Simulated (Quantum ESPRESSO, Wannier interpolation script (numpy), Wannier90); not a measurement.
# Hall response across a series of ordered alloys, starting from Ni, part 2 of 2

Aim: follow the Hall response as one element replaces the other on one lattice, starting from Ni.

Quantum ESPRESSO and Wannier90; PBE, plane waves, spinors with spin–orbit coupling; Wannier interpolation.

So far. Step 6 (Berry-phase sums): On the meshes from coarse to fine the spin Hall component z:xy at 300 K reads 1264, 1289 and 1274 (hbar/e) S/cm. The last step changes it by about 1 %, so at the Fermi energy the sum has settled for this model.

### Step 7. SCF on spinors, Quantum ESPRESSO

Level of this step: PBE plane-wave DFT on spinors with spin-orbit coupling, PseudoDojo norm-conserving fully relativistic potentials (Quantum ESPRESSO).

The next member (share of Pt 1/4) is run with the same steps, on meshes that follow the cell.

Starting order: parallel moments, majority spin along (0.00, 0.00, 1.00).

File scf.in:

```
&control
  calculation = 'scf', prefix = 'w', outdir = './tmp', pseudo_dir = './pseudo'
/
&system
  ibrav = 0, nat = 4, ntyp = 2
  ecutwfc = 83
  occupations = 'smearing', smearing = 'fd', degauss = 0.003675
  nbnd = 107
  noncolin = .true., lspinorb = .true.
  starting_magnetization(2) = 0.067, angle1(2) = 0.0000, angle2(2) = 0.0000
/
&electrons
  conv_thr = 1e-09, mixing_beta = 0.4, mixing_mode = 'plain', electron_maxstep = 100
/
CELL_PARAMETERS angstrom
 3.63222104 0.00000000 0.00000000
 0.00000000 3.63222104 0.00000000
 0.00000000 0.00000000 3.63222104
ATOMIC_SPECIES
 Pt 1.0 Pt.upf
 Ni 1.0 Ni.upf
ATOMIC_POSITIONS crystal
 Pt 0.00000000 0.00000000 0.00000000
 Ni 0.50000000 0.50000000 0.00000000
 Ni 0.50000000 0.00000000 0.50000000
 Ni 0.00000000 0.50000000 0.50000000
K_POINTS automatic
 6 6 6 0 0 0
```

Run with:

```sh
$ OMP_NUM_THREADS=1 mpirun -n 4 pw.x -nk 4 -in scf.in > scf.out
```

The program printed:

```text
[excerpt: banner, timings and solver notes left out]
[banner, memory and clock lines left out]
     bravais-lattice index     =            0
     lattice parameter (alat)  =       6.8639  a.u.
     unit-cell volume          =     323.3802 (a.u.)^3
     number of atoms/cell      =            4
     number of atomic types    =            2
     number of electrons       =        72.00
[...]
xc contribution           =    -176.27478515 Ry
     ewald contribution        =    -865.68549366 Ry
     total magnetization       =     0.00     0.00     2.45 Bohr mag/cell
     absolute magnetization    =     2.73 Bohr mag/cell
     convergence has been achieved in  15 iterations
     XML data file, charge density, pseudopotentials, collected wavefunctions
                                        0.00s GPU  (     501 calls)
                                        0.00s GPU  (     501 calls)
[key lines of the parts left out:]
!    total energy              =   -1268.25119843 Ry
the Fermi energy is    20.1149 ev
```

The job ended after 4.2 min (4 MPI ranks of Arm Neoverse V1, shared host; 17 min of CPU time).

This step gave:

* Fermi energy: 20.11 eV
* magnetization: 0, 0, 2.45 μB
* absolute magnetization: 2.73 μB

The run ends ferromagnetic, in the typed pattern.

### Step 8. Wannier90

Wannier90 is run for this member, with no localisation steps.

File w.win:

```
num_wann = 72
num_bands = 146
exclude_bands = 1-32
dis_win_max = 71.81
dis_froz_max = 23.11
dis_num_iter = 40
dis_conv_tol = 1e-7
dis_mix_ratio = 0.8
num_iter = 0
conv_tol = 1e-6
conv_window = 4
num_print_cycles = 50
guiding_centres = true
spinors = true
spn_formatted = true
write_u_matrices = true
begin projections
f=0.000000,0.000000,0.000000:s;p;d
f=0.500000,0.500000,0.000000:s;p;d
f=0.500000,0.000000,0.500000:s;p;d
f=0.000000,0.500000,0.500000:s;p;d
end projections
begin unit_cell_cart
ang
 3.63222104 0.00000000 0.00000000
 0.00000000 3.63222104 0.00000000
 0.00000000 0.00000000 3.63222104
end unit_cell_cart
begin atoms_frac
Pt 0.00000000 0.00000000 0.00000000
Ni 0.50000000 0.50000000 0.00000000
Ni 0.50000000 0.00000000 0.50000000
Ni 0.00000000 0.50000000 0.50000000
end atoms_frac
mp_grid = 4 4 4
begin kpoints
 0.0000000000 0.0000000000 0.0000000000
 0.0000000000 0.0000000000 0.2500000000
 0.0000000000 0.0000000000 0.5000000000
 ... (the rest of the uniform mesh)
end kpoints
```

Run with:

```sh
$ OMP_NUM_THREADS=1 mpirun -n 4 wannier90.x w > wannier90.out
```

The program printed:

```text
[excerpt: banners, tables of k-points and intermediate centres left out]
                                    SYSTEM
                                    ------
                              Lattice Vectors (Ang)
                    a_1     3.632221   0.000000   0.000000
                    a_2     0.000000   3.632221   0.000000
                    a_3     0.000000   0.000000   3.632221
                   Unit Cell Volume:      47.92000  (Ang^3)
                        Reciprocal-Space Vectors (Ang^-1)
                    b_1     1.729847   0.000000   0.000000
[...]
 All done: wannier90 exiting
```

Wannier90's subspace iteration was stopped at its cap, which is common practice; the check of the interpolation is the first test of the model.

Read from the output:

```
gauge-invariant spread : 40.07 Å²
diagonal spread        : 6.33e-5 Å²
off-diagonal spread    : 33.78 Å²
total spread           : 73.85 Å²
```

Interpolated by postw90 (geninterp) along a path through the zone, the model misses the run's bands near the Fermi energy by 4.9 meV r.m.s. (39 meV at most).

### Step 9. Berry-phase sums

The same sums are made on Wannier90's model.

File berry.in:

```
seed = w
model = wannier90
reduce_mesh = true
fermi_energy = 20.11488
temperature = 300
threads = 4
electrons = 40
moments = -0.000 0.000 0.340  0.000 -0.000 0.739  0.000 0.000 0.744  0.000 0.000 0.744
meshes = 16 16 16  32 32 32  48 48 48
outer_window = 10.4 71.81
frozen_window = 10.4 23.11
broadening = 0.05
plane = -0.5 -0.0 -0.5  1 0 0  0 0 1
plane_points = 61
node_window = 0.2
node_mesh = 10
```

Run with:

```sh
$ python berry.py berry.in
```

The program printed:

```text
Wannier interpolation of Berry-phase quantities

 bands 146, functions 72, k-points 64 (4 4 4), neighbours 6
 states in the outer window: 142 to 144; frozen: 44 to 48
 subspace: Omega_I = 40.0742 A^2 [...]; least singular value of the projections 1.75e-01; [...]; share on the trial orbitals 0.9773
 total spread 73.8524 A^2
   n      centre (A)                     spread (A^2)
   1    0.0000    0.0000    0.0000     1.9597
   2    0.0000    0.0000    0.0000     1.9574
   3    0.0000    0.0000    0.0000     1.9426
   4    0.0000    0.0000    0.0000     1.9468
   5    0.0000    0.0000    0.0000     1.9427
   6    0.0000    0.0000    0.0000     1.9468
[...]
sums are averaged over 16 operations of the point group (8 with time reversal)
 Fermi level of the model for 40 electrons at 300 K: 20.1217 eV (+7 meV from the typed one)
 model ready after 18 s

 anomalous Hall conductivity at the Fermi level (S/cm)
   mesh            T = 0: yz          zx          xy    |  T: yz          zx          xy       seconds   points summed
   16   16   16          0.0         0.0      2694.2  |         0.0         0.0      2081.3      16.5      4096
   32   32   32          0.0         0.0     29195.9  |         0.0         0.0      3380.0      19.4      4800
   48   48   48          0.0         0.0      2730.7  |         0.0         0.0      2049.3      49.5     12544
 mesh 16 16 16: spin Hall z:xy x:yz y:zx    1419.2    2693.5    2206.8; orbital    1854.7    1821.7    1806.8; Nernst   0.000   0.000  -5.175
 mesh 32 32 32: spin Hall z:xy x:yz y:zx    1477.4    2766.3    2193.8; orbital    1656.6    1838.2    1855.1; Nernst   0.000   0.000  -9.145
 mesh 48 48 48: spin Hall z:xy x:yz y:zx    1489.5    2880.0    2450.9; orbital    1659.3    1792.6    1822.8; Nernst   0.000   0.000  -7.490
 largest part removed by the averaging on the shifted mesh 16 16 16 (noise of model and mesh): ahc 22, shc 118, ohc 149

 at the Fermi level, T = 300 K: states below 40.000, density of states 7.225 /eV a cell
 anomalous Nernst conductivity yz zx xy (A/(m K)):     0.000     0.000    -7.490
 plasma energies xx yy zz (eV):    5.033    5.033    4.984
 spin moment of the model (muB):    0.000    0.000    2.422
 orbital moment about the atoms (muB):   0.0000   0.0000   0.2381
 spin Hall conductivity ((hbar/e) S/cm); rows current, columns field
   x         0.0        0.0        0.0
             0.0        0.0     2880.0
             0.0    -2450.9        0.0
   y         0.0        0.0    -2880.0
             0.0        0.0        0.0
          2450.9        0.0        0.0
   z         0.0     1489.5        0.0
         -1489.5        0.0        0.0
             0.0        0.0        0.0
 orbital (atom-centred) Hall conductivity ((hbar/e) S/cm); rows current, columns field
   x         0.0        0.0        0.0
             0.0        0.0     1792.6
             0.0    -1822.8        0.0
   y         0.0        0.0    -1792.6
             0.0        0.0        0.0
          1822.8        0.0        0.0
   z         0.0     1659.3        0.0
         -1659.3        0.0        0.0
             0.0        0.0        0.0
[...]
curvature map on 61 x 61 points: largest |Omega| x y z (A^2)      785.8        0.0     1054.2

 touching points of neighbouring bands within 0.2 eV: 40 found (26 s; the search isn't exhaustive)
    k (fractional)              lower band  E-EF (eV)  Chern number
  -0.3846  -0.2628   0.0418       40      -0.087 line or unresolved
  -0.2628  -0.3846   0.0418       40      -0.087 line or unresolved
   0.2306   0.2309   0.5000       41      -0.005 line or unresolved
  -0.4840  -0.1831   0.0000       42       0.060 line or unresolved
  -0.1831  -0.4840   0.0000       42       0.060 line or unresolved
  -0.4893  -0.4893  -0.3880       40       0.172       +1
   0.1113   0.0344   0.0000       34      -0.166 line or unresolved
   0.0344   0.1113   0.0000       34      -0.166 line or unresolved
   0.3145   0.0213   0.5000       40      -0.186 line or unresolved
   0.0213   0.3145   0.5000       40      -0.186 line or unresolved
  -0.1530   0.0000   0.1917       38      -0.056 line or unresolved
   0.0000  -0.1530   0.1917       38      -0.056 line or unresolved
  -0.4364  -0.4809  -0.2639       40       0.062 line or unresolved
  -0.4809  -0.4364  -0.2639       40       0.062 line or unresolved
  -0.2264  -0.4817  -0.3629       38      -0.198       +1
  -0.4817  -0.2264  -0.3629       38      -0.198       +1
  -0.4922   0.3783  -0.2782       38      -0.098       -1
   0.3783  -0.4922  -0.2782       38      -0.098       -1
   0.1933   0.5000  -0.3684       39      -0.112       -1
   0.5000   0.1933  -0.3684       39      -0.112       -1
   0.1331   0.1240   0.0000       39       0.160 line or unresolved
   0.0330  -0.0729   0.0000       32      -0.159 line or unresolved
  -0.0729   0.0330   0.0000       32      -0.159 line or unresolved
  -0.0876  -0.0754   0.0000       34      -0.144 line or unresolved
  -0.0884  -0.0769  -0.5000       41      -0.185 line or unresolved
  -0.5000  -0.4245   0.3500       38      -0.029       -1
  -0.4245  -0.5000   0.3500       38      -0.029       -1
   0.3901   0.0000  -0.2762       41      -0.019 line or unresolved
   0.0000   0.3901  -0.2762       41      -0.019 line or unresolved
  -0.1657  -0.3651   0.5000       40      -0.055 line or unresolved
  -0.3651  -0.1657   0.5000       40      -0.055 line or unresolved
  -0.4922  -0.3783  -0.2782       38      -0.098       -1
  -0.3783  -0.4922  -0.2782       38      -0.098       -1
  -0.1106   0.0000   0.3276       40      -0.162       +1
   0.0000  -0.1106   0.3276       40      -0.162       +1
  -0.3901   0.0000   0.2762       41      -0.019 line or unresolved
   0.0000  -0.3901   0.2762       41      -0.019 line or unresolved
   0.2264  -0.4817  -0.3629       38      -0.198       +1
  -0.4817   0.2264  -0.3629       38      -0.198       +1
  -0.3956  -0.3956  -0.3929       39       0.034       +1

 done after 155 s
```

Wall time 2.6 min (4 threads); peak memory 0.98 GiB.

The model follows the run's bands within 1.5 eV of the Fermi energy to 4.9 meV r.m.s. and 39 meV at worst, inside the 50 and 400 meV that were set as limits.

On the meshes from coarse to fine the Hall conductivity along the spin axis at 300 K reads 2081, 3380 and 2049 S/cm. The last step changes it by about 65 %, so the sum is not converged.

On the meshes from coarse to fine the spin Hall component z:xy at 300 K reads 1419, 1477 and 1490 (hbar/e) S/cm. The last step changes it by under 1 %, so at the Fermi energy the sum has settled for this model.

### Step 10. The other members

The remaining members follow the same steps, on meshes that follow the cell. Their meshes and the values on the three meshes of the zone sum are listed; a run whose values don't stand shows the reason.

```
                    run  SCF mesh  Wannier mesh   finest sum  net moment (μB)  Hall value where the run is magnetic, else spin Hall, on the three meshes
share of Pt 1/2, layers     8×8×6         5×5×4     90×90×72             1.08                                                            961, 1112, 1069
        share of Pt 3/4     6×6×6         4×4×4     48×48×48             0.69                                                  the model's moment is off
          share of Pt 1     9×9×9         6×6×6  138×138×138             0.00                                                           2163, 2163, 2163
```

### Step 11. Side by side

```
                    run  spin Hall conductivity ((hbar/e) S/cm)  miss along the path near the Fermi energy, r.m.s. (eV)  core-minutes
          share of Pt 0                                    1274                                                  0.0176            16
        share of Pt 1/4                                    1490                                                  0.0049            67
share of Pt 1/2, layers                                    1406                                                  0.0246            25
          share of Pt 1                                    2163                                                  0.0055           9.4
```

The runs together. Table of spin Hall conductivity by shift of the Fermi energy, zero at the neutral filling; values in (hbar/e) S/cm:

```
shift of the Fermi energy (eV)  share of Pt 0  share of Pt 1/4  share of Pt 1/2, layers  share of Pt 1
                         -1.50           -634             -659                     -463           -429
                         -1.35           -522             -507                     -408           -167
                         -1.20           -232             -493                     -126            5.1
                         -1.05            0.6              2.9                      178            187
                         -0.90           1009              735                      483            357
                         -0.75            974             1020                      601            524
                         -0.60            267             1184                      972            727
                         -0.45            251             1338                     1500            938
                         -0.30            357             1080                     1144           1245
                         -0.15            706             1207                     1101           1781
                          0.00           1274             1490                     1406           2163
                          0.15            971             1701                     1612           2134
                          0.30            552             1652                     1412           1944
                          0.45            279             1268                     1110           1694
                          0.60            200              779                      799           1445
                          0.75            158              476                      555           1217
                          0.90            130              288                      453            987
                          1.05            110              251                      402            833
                          1.20           94.7              204                      370            731
                          1.35           82.5              173                      346            651
                          1.50           72.6              123                      322            587
```

### Step 12. Summary of results

| Item | Value |
| --- | --- |
| spin Hall conductivity z:xy, share of Pt 0 | 1274 (hbar/e) S/cm |
| spin Hall conductivity z:xy, share of Pt 1/4 | 1490 (hbar/e) S/cm |
| spin Hall conductivity z:xy, share of Pt 1/2, layers | 1406 (hbar/e) S/cm |
| spin Hall conductivity z:xy, share of Pt 1 | 2163 (hbar/e) S/cm |

In words: Along the series the spin Hall conductivity reads 1274, 1490, 1406 and 2163 (hbar/e) S/cm ; its largest size is found for share of Pt 1. The cells are built from the volumes of the elements and weren't relaxed. In doubt for share of Pt 1/4: the Hall value (not converged in the mesh). The net moments of the self-consistent runs, an atom, are 0.72 μB (share of Pt 0), 0.61 μB (share of Pt 1/4), 0.54 μB (share of Pt 1/2, layers), 0.17 μB (share of Pt 3/4) and 0.00 μB (share of Pt 1). The core-minutes count the non-self-consistent and interface steps too, which are shown for the first run alone, but not the run along the path. The runs did not all end in the same magnetic state: ferromagnetic (share of Pt 0), ferromagnetic (share of Pt 1/4), ferromagnetic (share of Pt 1/2, layers) and non-magnetic (time reversal kept) (share of Pt 1). Only the intrinsic part is computed; wherever there are carriers, scattering adds side-jump and skew parts of either sign. The atoms were not relaxed.

[Logs and program files are shortened in this print: banners, set-up blocks, solver, clock and traceback lines can be left out without a mark of their own.]

[Logs are printed without paths, hosts, clocks, repeated set-up lines and the standing remarks that a program may print on its own settings, such as how far it seeks lower states.]

[Hosts, paths, dates, database ids (printed as entryN), source tags and the programs' standing remarks are cut or masked in the printed files.]

[Where a cell is said to come from a database of computed structures, the database is the Materials Project.]

[Lattice constants of own cells that a recipe calls measured were typed without a cited source.]

[This study's Quantum ESPRESSO runs used version 7.5.]
